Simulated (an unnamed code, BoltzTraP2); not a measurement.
**Strain and the band edges of MgI2 (invented, fluorite type)**

What does a small strain do to the gap and valleys of MgI2 (invented, fluorite type)? The cell was relaxed beforehand at this level; its volume lies 23.7 % over that of the starting entry.

Program: the unnamed code. Level of theory: DFT PBE, scalar-relativistic, plane waves, PAW. Results are calculated unless marked as measured.

**1. Set-up**

Symmetry: Fm-3m, No. 225, cubic system. The conventional cell has a = 7.528 Å, b = 7.528 Å, c = 7.528 Å, α = 90.00°, β = 90.00°, γ = 90.00°. Nearest to Mg lie 8 I at 3.26 Å. Nearest to I lie 4 Mg at 3.26 Å. Farther neighbours and most contacts between anions are not listed.

**2. Tighter thresholds**

The runs that follow take small differences, which need a base closer to rest than an ordinary relaxation gives.

The input, input.yaml:

```yaml
crystal:
  lattice:
    - [0.0, 3.7639851977, 3.7639851977]
    - [3.7639851977, 0.0, 3.7639851977]
    - [3.7639851977, 3.7639851977, 0.0]
  atoms:
    - { symbol: Mg, position: [0.0, 0.0, 0.0] }
    - { symbol: I, position: [0.25, 0.25, 0.25] }
    - { symbol: I, position: [0.75, 0.75, 0.75] }
kpoints:
  mp_grid: { grid: [8, 8, 8] }
hamiltonian:
  xc: pbe
scf:
  occupations: { method: fixed }
output:
  forces: true
  stress: true
  eigenvalues: true
relax:
  adjacent_minimum: "off"
  f_tol: 0.001
  max_steps: 60
  cell: { stress_tol: 0.01 }
```

Started as:

```console
$ dft run input.yaml --threads 2 --pin off --max-ram 5120MiB --backend cpu --events-out ev --progress --plain --runs-dir out
```

Numbers of over 12 decimals in the logs are rounded to 6 here.

The program printed:

```text
Engine: dft, aarch64-unknown-linux-gnu
Pseudopotentials: kind: paw
Pseudopotential: Mg, paw, valence charge 10, recommended cutoff 420 eV (normal), Mg.paw
Pseudopotential: I, paw, valence charge 17, recommended cutoff 420 eV (normal), I.paw
Functional definition: PBE
  parameter kappa = 0.804
  parameter beta = 0.066725
  exchange = pbe_x(kappa = kappa, mu = beta*pi^2/3)
[...]
F+E_penalty+E_count = -16951.49479564 eV   max|allowed force component| = 1.696e-17 eV/Å   (the final SCF, on the basis selected at the relaxed cell)
  cell:  # Å, volume = 106.7004 Å³
    - [0, 3.764541, 3.764541]
    - [3.764541, 0, 3.764541]
    - [3.764541, 3.764541, 0]
  atoms:
    - { symbol: Mg, position: [0, 0, 0] }
    - { symbol: I, position: [0.25, 0.25, 0.25] }
    - { symbol: I, position: [0.750000, 0.750000, 0.750000] }
[key lines of the parts left out:]
SCF converged after 5 iterations
Free energy (F): -16951.494796 eV
Fermi energy:    5.689820 eV
P = ⅓ Tr σ = 0.0024 GPa (0.024 kbar)
```

It took 8.3 s on 2 threads of Arm Neoverse V2, shared host; peak memory 0.38 GiB; 16 s of CPU time.

Little changed from the start: no atom moved by 0.005 Å and no cell edge by 0.1 %.

Numbers from this step:

```
free energy                         : -16951.4948 eV
pressure                            : 0.002370 GPa
energy per atom                     : -5650.4983 eV
volume per atom                     : 35.57 Å³
VBM k                               : 0, -0.5, -0.5
CBM k                               : 0, 0, 0
gap on the ground-state mesh        : 0.5959 eV
direct gap on the ground-state mesh : 1.093 eV
```

**3. Effective masses**

The curvature is taken from levels at small steps around each extremum, in 13 directions and at two step lengths.

The input, input.yaml:

```yaml
crystal:
  lattice:
    - [0.0, 3.7645411091, 3.7645411091]
    - [3.7645411091, 0.0, 3.7645411091]
    - [3.7645411091, 3.7645411091, 0.0]
  atoms:
    - { symbol: Mg, position: [0.0, 0.0, 0.0] }
    - { symbol: I, position: [0.25, 0.25, 0.25] }
    - { symbol: I, position: [0.75, 0.75, 0.75] }
kpoints:
  mp_grid: { grid: [8, 8, 8] }
hamiltonian:
  xc: pbe
scf:
  occupations: { method: gaussian, width: 0.01 }
  n_extra_bands: 9
output:
  eigenvalues: true
  eigenstates:
    kpoints:
      - [0.0, 0.0, 0.0]
      - [0.0, 0.004793163, 0.004793163]
      - [0.004793163, 0.0, 0.004793163]
      - [0.004793163, 0.004793163, 0.0]
      - [0.003389278, 0.003389278, 0.006778556]
      - [-0.003389278, 0.003389278, 0.0]
      - [0.003389278, 0.006778556, 0.003389278]
      - [-0.003389278, 0.0, 0.003389278]
      [... 151 more points cut here ...]
checkpoint:
  read: start.run
  write: ck
  compress: false
  write_wavefunctions: false
  write_every: 100000
```

The program printed:

```text
Warning: checkpoint.read: basis.xc_grid differs: saved 2, current 1 (points along each axis for each point of the dense box; where the key is left out runs that use forces, runs that use the stress, dielectric runs by a finite field, finite-displacement phonons, runs of phonons.displacement_patterns under a GGA or a meta-GGA, phonons by method: dfpt, dielectric runs by the response, runs on support functions, runs on [...]
[...]
--- Band table (eV; the first three rows and the last of 29) ---
  k-point 0: bands = [... 18 lower, 2.7687, 4.5978, 4.5978, 4.5978, 6.2856, 8.8333, 8.8333, 8.8333, ... 5 higher]
  k-point 1: bands = [... 18 lower, 2.7955, 4.1509, 4.4567, 4.4567, 6.8564, 8.9585, 9.0013, 9.0013, ... 5 higher]
  k-point 2: bands = [... 18 lower, 2.8841, 3.5736, 4.1152, 4.1152, 7.6413, 9.4949, 9.4949, 9.6276, ... 5 higher]
  k-point 28: bands = [... 18 lower, 3.2881, 3.2881, 5.3642, 5.4981, 7.6059, 9.8822, 11.1035, 11.1035, ... 5 higher]
[key lines of the parts left out:]
SCF converged after 3 iterations
Free energy (F): -16951.494808 eV
Fermi energy:    5.987822 eV
```

It took 12 s on 2 threads; peak memory 0.47 GiB.

Numbers from this step:

```yaml
gap: 0.5958 eV
gap_on_the_ground_state_mesh: 0.5958 eV
least_direct_gap_at_the_extrema: 1.093 eV
```

Principal masses from central differences at 0.008 and 0.03 1/Å; none where several bands meet, where no mass tensor could be fitted or where the gap at the point is too small for a parabola. Band extrema:

```csv
band,point,k1,k2,k3,valleys in the zone,degeneracy,E - E_VBM (eV),direct gap there (eV),m1 (m_e),m2 (m_e),m3 (m_e),DOS mass of one valley (m_e),conductivity mass (m_e),non-parabolicity (1/eV)
conduction,Γ,0,0,0,1,1,0.5958,1.688,0.159,0.159,0.159,0.159,0.159,-
conduction,X,0,-0.5,-0.5,3,1,1.093,1.093,0.424,0.424,1.71,0.675,0.566,-
valence,X,0,-0.5,-0.5,3,1,0,1.093,0.246,2.1,2.1,1.03,0.597,-
```

The refined gap is 0.596 eV, within a few meV of the value on the ground-state mesh. Spin–orbit coupling is left out, and with these heavy atoms it can move the edges and change the masses.

**4. Strained cell: uniform, +0.5 %**

Uniform scaling of the cell gives the volume potentials and the stiffness against it.

The cell differs from the one that the last finished run ended in (a 5.324 → 5.350 Å, b 5.324 → 5.350 Å, c 5.324 → 5.350 Å).

The input, input.yaml:

```yaml
crystal:
  lattice:
    - [0.0, 3.7833638146, 3.7833638146]
    - [3.7833638146, 0.0, 3.7833638146]
    - [3.7833638146, 3.7833638146, 0.0]
  atoms:
    - { symbol: Mg, position: [0.0, 0.0, 0.0] }
    - { symbol: I, position: [0.25, 0.25, 0.25] }
    - { symbol: I, position: [0.75, 0.75, 0.75] }
kpoints:
  mp_grid: { grid: [6, 6, 6] }
hamiltonian:
  xc: pbe
scf:
  occupations: { method: gaussian, width: 0.01 }
  n_extra_bands: 6
output:
  forces: true
  stress: true
  eigenvalues: true
  eigenstates:
    kpoints:
      - [0.0, 0.0, 0.0]
      - [0.0, 0.5, 0.5]
      - [0.5, 0.0, 0.5]
      - [0.5, 0.5, 0.0]
      - [0.0, 0.5, 0.5]
      - [0.5, 0.0, 0.5]
      - [0.5, 0.5, 0.0]
  write_potential: true
  volumetric_format: npy
```

The program printed:

```text
[...]
Crystal: 3 atoms, lattice volume = 108.309 Å³
Basis set: ecut = 420 eV, 2085 PW (Γ), exchange–correlation on 72×72×72 points (8 copies of the dense FFT grid, shifted against one another)
Bands: 28, of which v1, the nominal top of the filled ones, is band 22 counted from 1 (21 counted from 0)
Symmetry: 48 space group operations
[...]
k-points: 16 of 216
[...]
k-point 0: bands = [... 18 lower, 2.6476, 4.4356, 4.4356, 4.4356, 6.0649, 8.6826, 8.6826, 8.6826, ... 2 higher]
  k-point 1: bands = [... 18 lower, 2.6956, 3.7786, 4.2026, 4.2026, 6.9200, 8.9380, 8.9767, 8.9767, ... 2 higher]
  k-point 2: bands = [... 18 lower, 2.8606, 3.1975, 3.7095, 3.7095, 7.7775, 9.8031, 9.8031, 10.2360, ... 2 higher]
  k-point 15: bands = [... 18 lower, 2.4815, 3.9532, 5.1180, 5.3806, 7.1618, 10.1577, 10.3778, 11.3387, ... 2 higher]
[key lines of the parts left out:]
SCF converged after 6 iterations
Free energy (F): -16951.492452 eV
Fermi energy:    5.780938 eV
P = ⅓ Tr σ = -0.4119 GPa (-4.119 kbar)
```

Wall time 2.2 s (2 threads); peak memory 0.35 GiB; 4.2 s of CPU time.

From the run's Fermi level; bands 1 to 22 are filled. Levels at the listed points:

```
 k1   k2   k3  band 20 (eV)  band 21 (eV)  band 22 (eV)  band 23 (eV)  band 24 (eV)  band 25 (eV)
  0    0    0        -1.345        -1.345        -1.345        0.2839         2.902         2.902
  0  0.5  0.5       -0.7603       -0.7603       -0.2841        0.8393         3.791         6.123
0.5    0  0.5       -0.7603       -0.7603       -0.2841        0.8393         3.791         6.123
0.5  0.5    0       -0.7603       -0.7603       -0.2841        0.8393         3.791         6.123
  0  0.5  0.5       -0.7603       -0.7603       -0.2841        0.8393         3.791         6.123
0.5    0  0.5       -0.7603       -0.7603       -0.2841        0.8393         3.791         6.123
0.5  0.5    0       -0.7603       -0.7603       -0.2841        0.8393         3.791         6.123
```

The pressure is -0.41 GPa.

The run ends at a pressure of -0.41 GPa.

**5. Strained cell: uniform, -0.5 %**

The opposite sign, so that central differences cancel the even orders.

The cell differs from the one that the last finished run ended in (a 5.350 → 5.297 Å, b 5.350 → 5.297 Å, c 5.350 → 5.297 Å).

Edit input.yaml of step 4 so:

```diff
@@ -2,5 +2,5 @@
   lattice:
-    - [0.0, 3.7833638146, 3.7833638146]
-    - [3.7833638146, 0.0, 3.7833638146]
-    - [3.7833638146, 3.7833638146, 0.0]
+    - [0.0, 3.7457184035, 3.7457184035]
+    - [3.7457184035, 0.0, 3.7457184035]
+    - [3.7457184035, 3.7457184035, 0.0]
   atoms:
```

The program printed:

```text
[...]
Crystal: 3 atoms, lattice volume = 105.108 Å³
Basis set: ecut = 420 eV, 2085 PW (Γ), exchange–correlation on 72×72×72 points (8 copies of the dense FFT grid, shifted against one another)
Bands: 28, of which v1, the nominal top of the filled ones, is band 22 counted from 1 (21 counted from 0)
Symmetry: 48 space group operations
[...]
k-points: 16 of 216
[...]
k-point 0: bands = [... 18 lower, 2.8926, 4.7638, 4.7638, 4.7638, 6.5113, 8.9865, 8.9865, 8.9865, ... 2 higher]
  k-point 1: bands = [... 18 lower, 2.9419, 4.0986, 4.5161, 4.5161, 7.3726, 9.2629, 9.2883, 9.2883, ... 2 higher]
  k-point 2: bands = [... 18 lower, 3.1124, 3.4865, 3.9960, 3.9960, 8.2271, 10.1448, 10.1448, 10.6452, ... 2 higher]
  k-point 15: bands = [... 18 lower, 2.7224, 4.2601, 5.4842, 5.7635, 7.5300, 10.4846, 10.8185, 11.7739, ... 2 higher]
[key lines of the parts left out:]
SCF converged after 6 iterations
Free energy (F): -16951.492325 eV
Fermi energy:    6.199533 eV
P = ⅓ Tr σ = 0.4481 GPa (4.481 kbar)
```

Wall time 2.2 s (2 threads); peak memory 0.35 GiB; 4.2 s of CPU time.

From the run's Fermi level; bands 1 to 22 are filled. Levels at the listed points:

```
 k1   k2   k3  band 20 (eV)  band 21 (eV)  band 22 (eV)  band 23 (eV)  band 24 (eV)  band 25 (eV)
  0    0    0        -1.436        -1.436        -1.436        0.3118         2.787         2.787
  0  0.5  0.5       -0.8184       -0.8184        -0.312        0.7467         3.798         6.144
0.5    0  0.5       -0.8184       -0.8184        -0.312        0.7467         3.798         6.144
0.5  0.5    0       -0.8184       -0.8184        -0.312        0.7467         3.798         6.144
  0  0.5  0.5       -0.8184       -0.8184        -0.312        0.7467         3.798         6.144
0.5    0  0.5       -0.8184       -0.8184        -0.312        0.7467         3.798         6.144
0.5  0.5    0       -0.8184       -0.8184        -0.312        0.7467         3.798         6.144
```

The pressure is 0.45 GPa.

The run ends at a pressure of 0.45 GPa.

**6. Strained cell: along z, +0.5 %**

A stretch along z lowers the symmetry: it can split degenerate edges and shift valleys on the z axis against those on x and y.

The cell differs from the one that the last finished run ended in (a 5.297 → 5.337 Å, b 5.297 → 5.337 Å, c 5.297 → 5.324 Å).

Edit input.yaml of step 5 so:

```diff
@@ -2,5 +2,5 @@
   lattice:
-    - [0.0, 3.7457184035, 3.7457184035]
-    - [3.7457184035, 0.0, 3.7457184035]
-    - [3.7457184035, 3.7457184035, 0.0]
+    - [0.0, 3.7645411091, 3.7833638146]
+    - [3.7645411091, 0.0, 3.7833638146]
+    - [3.7645411091, 3.7645411091, 0.0]
   atoms:
```

The program printed:

```text
[...]
Crystal: 3 atoms, lattice volume = 107.234 Å³
Basis set: ecut = 420 eV, 2085 PW (Γ), exchange–correlation on 72×72×72 points (8 copies of the dense FFT grid, shifted against one another)
Bands: 28, of which v1, the nominal top of the filled ones, is band 22 counted from 1 (21 counted from 0)
Symmetry: 16 space group operations
[...]
k-points: 30 of 216
[...]
k-point 0: bands = [... 18 lower, 2.7479, 4.5034, 4.5639, 4.5639, 6.2113, 8.7821, 8.7834, 8.7834, ... 2 higher]
  k-point 1: bands = [... 18 lower, 2.7855, 3.8826, 4.2901, 4.3231, 7.0687, 9.0450, 9.0783, 9.0810, ... 2 higher]
  k-point 2: bands = [... 18 lower, 2.9457, 3.2921, 3.7940, 3.8143, 7.9258, 9.9105, 9.9215, 10.3702, ... 2 higher]
  k-point 29: bands = [... 18 lower, 1.9562, 5.1487, 5.1487, 5.5986, 6.7472, 9.7231, 12.0452, 12.0452, ... 2 higher]
[key lines of the parts left out:]
SCF converged after 6 iterations
Free energy (F): -16951.493846 eV
Fermi energy:    5.925190 eV
P = ⅓ Tr σ = -0.1380 GPa (-1.380 kbar)
```

The job ended after 3.5 s (2 threads; peak memory 0.38 GiB).

From the run's Fermi level; bands 1 to 22 are filled. Levels at the listed points:

```
 k1   k2   k3  band 20 (eV)  band 21 (eV)  band 22 (eV)  band 23 (eV)  band 24 (eV)  band 25 (eV)
  0    0    0        -1.422        -1.361        -1.361        0.2861         2.857         2.858
  0  0.5  0.5        -0.819       -0.7618       -0.2863        0.7936          3.78         6.099
0.5    0  0.5        -0.819       -0.7618       -0.2863        0.7936          3.78         6.099
0.5  0.5    0       -0.7765       -0.7765       -0.3266         0.822         3.798          6.12
  0  0.5  0.5        -0.819       -0.7618       -0.2863        0.7936          3.78         6.099
0.5    0  0.5        -0.819       -0.7618       -0.2863        0.7936          3.78         6.099
0.5  0.5    0       -0.7765       -0.7765       -0.3266         0.822         3.798          6.12
```

At this level the gap is 0.57 eV on the k-mesh of the self-consistent run, which can miss the band edges.

**7. Strained cell: along z, -0.5 %**

The same strain reversed: the difference of the two runs gives the linear term.

The cell differs from the one that the last finished run ended in (a 5.337 → 5.311 Å, b 5.337 → 5.311 Å, γ 59.8 → 60.2°).

Edit input.yaml of step 6 so:

```diff
@@ -2,4 +2,4 @@
   lattice:
-    - [0.0, 3.7645411091, 3.7833638146]
-    - [3.7645411091, 0.0, 3.7833638146]
+    - [0.0, 3.7645411091, 3.7457184035]
+    - [3.7645411091, 0.0, 3.7457184035]
     - [3.7645411091, 3.7645411091, 0.0]
```

The program printed:

```text
[...]
Crystal: 3 atoms, lattice volume = 106.167 Å³
Basis set: ecut = 420 eV, 2085 PW (Γ), exchange–correlation on 72×72×72 points (8 copies of the dense FFT grid, shifted against one another)
Bands: 28, of which v1, the nominal top of the filled ones, is band 22 counted from 1 (21 counted from 0)
Symmetry: 16 space group operations
[...]
k-points: 30 of 216
[...]
k-point 0: bands = [... 18 lower, 2.8201, 4.6325, 4.6325, 4.6944, 6.3601, 8.8837, 8.8837, 8.8853, ... 2 higher]
  k-point 1: bands = [... 18 lower, 2.8668, 3.9893, 4.3929, 4.4292, 7.2196, 9.1533, 9.1822, 9.1848, ... 2 higher]
  k-point 2: bands = [... 18 lower, 3.0297, 3.3885, 3.8889, 3.9105, 8.0757, 10.0243, 10.0356, 10.5065, ... 2 higher]
  k-point 29: bands = [... 18 lower, 2.0202, 5.2501, 5.2501, 5.7833, 6.8179, 9.8420, 12.1989, 12.1989, ... 2 higher]
[key lines of the parts left out:]
SCF converged after 6 iterations
Free energy (F): -16951.493809 eV
Fermi energy:    6.071708 eV
P = ⅓ Tr σ = 0.1486 GPa (1.486 kbar)
```

It took 3.5 s on 2 threads; peak memory 0.37 GiB; 6.7 s of CPU time.

From the run's Fermi level; bands 1 to 22 are filled. Levels at the listed points:

```csv
k1,k2,k3,band 20 (eV),band 21 (eV),band 22 (eV),band 23 (eV),band 24 (eV),band 25 (eV)
0,0,0,-1.439,-1.439,-1.377,0.2884,2.812,2.812
0,0.5,0.5,-0.8368,-0.7781,-0.3297,0.7747,3.787,6.096
0.5,0,0.5,-0.8368,-0.7781,-0.3297,0.7747,3.787,6.096
0.5,0.5,0,-0.8216,-0.8216,-0.2884,0.7462,3.77,6.127
0,0.5,0.5,-0.8368,-0.7781,-0.3297,0.7747,3.787,6.096
0.5,0,0.5,-0.8368,-0.7781,-0.3297,0.7747,3.787,6.096
0.5,0.5,0,-0.8216,-0.8216,-0.2884,0.7462,3.77,6.127
```

The run ends at a pressure of 0.15 GPa.

**8. Strained cell: shear along [111], +0.5 %**

A shear along [111] gives the trigonal potential and C44. The ions follow it, since the sublattices can shift against each other.

The cell differs from the one that the last finished run ended in (a 5.311 → 5.351 Å, b 5.311 → 5.351 Å, c 5.324 → 5.351 Å, α 59.9 → 59.3°, β 59.9 → 59.3°, γ 60.2 → 59.3°).

input.yaml, the sections that differ from step 7:

```yaml
crystal:
  lattice:
    - [0.0376454111, 3.7833638146, 3.7833638146]
    - [3.7833638146, 0.0376454111, 3.7833638146]
    - [3.7833638146, 3.7833638146, 0.0376454111]
  atoms:
    - { symbol: Mg, position: [0.0, 0.0, 0.0] }
    - { symbol: I, position: [0.25, 0.25, 0.25] }
    - { symbol: I, position: [0.75, 0.75, 0.75] }
relax:
  adjacent_minimum: "off"
  f_tol: 0.002
  max_steps: 30
# kpoints, hamiltonian, scf, output: as in step 7
```

The program printed:

```text
[...]
k-point 31: bands = [... 18 lower, 3.2482, 3.2482, 3.4534, 3.4534, 8.3033, 10.7389, 10.7389, 11.5827, ... 2 higher]
--- Relaxed structure (3 steps of the walk, 3 accepted, 0 SCFs on fresh bases) ---
  F+E_penalty+E_count = -16951.49625540 eV   max|allowed force component| = 3.451e-5 eV/Å
  atoms:
    - { symbol: Mg, position: [0, 0, 0] }
    - { symbol: I, position: [0.250504, 0.250504, 0.250504] }
    - { symbol: I, position: [0.749496, 0.749496, 0.749496] }
[key lines of the parts left out:]
SCF converged after 4 iterations
Free energy (F): -16951.496255 eV
Fermi energy:    5.989083 eV
P = ⅓ Tr σ = 0.0084 GPa (0.084 kbar)
```

The job ended after 8.3 s (2 threads; peak memory 0.4 GiB).

From the run's Fermi level; bands 1 to 22 are filled. Levels at the listed points:

| k1 | k2 | k3 | band 20 (eV) | band 21 (eV) | band 22 (eV) | band 23 (eV) | band 24 (eV) | band 25 (eV) |
| --- | --- | --- | --- | --- | --- | --- | --- | --- |
| 0 | 0 | 0 | -1.422 | -1.422 | -1.328 | 0.3001 | 2.76 | 2.889 |
| 0 | 0.5 | 0.5 | -0.8151 | -0.7673 | -0.3003 | 0.7977 | 3.792 | 6.122 |
| 0.5 | 0 | 0.5 | -0.8151 | -0.7673 | -0.3003 | 0.7977 | 3.792 | 6.122 |
| 0.5 | 0.5 | 0 | -0.8151 | -0.7673 | -0.3003 | 0.7977 | 3.792 | 6.122 |
| 0 | 0.5 | 0.5 | -0.8151 | -0.7673 | -0.3003 | 0.7977 | 3.792 | 6.122 |
| 0.5 | 0 | 0.5 | -0.8151 | -0.7673 | -0.3003 | 0.7977 | 3.792 | 6.122 |
| 0.5 | 0.5 | 0 | -0.8151 | -0.7673 | -0.3003 | 0.7977 | 3.792 | 6.122 |

[end of part 1 of 2]

[Launcher and loader lines and one remark on files are left out of these logs.]

[Logs are printed without paths, hosts, clocks, repeated set-up lines and the standing remarks that a program may print on its own settings, such as how far it seeks lower states.]

[Hosts, paths, dates, database ids (printed as entryN), source tags and the programs' standing remarks are cut or masked in the printed files.]
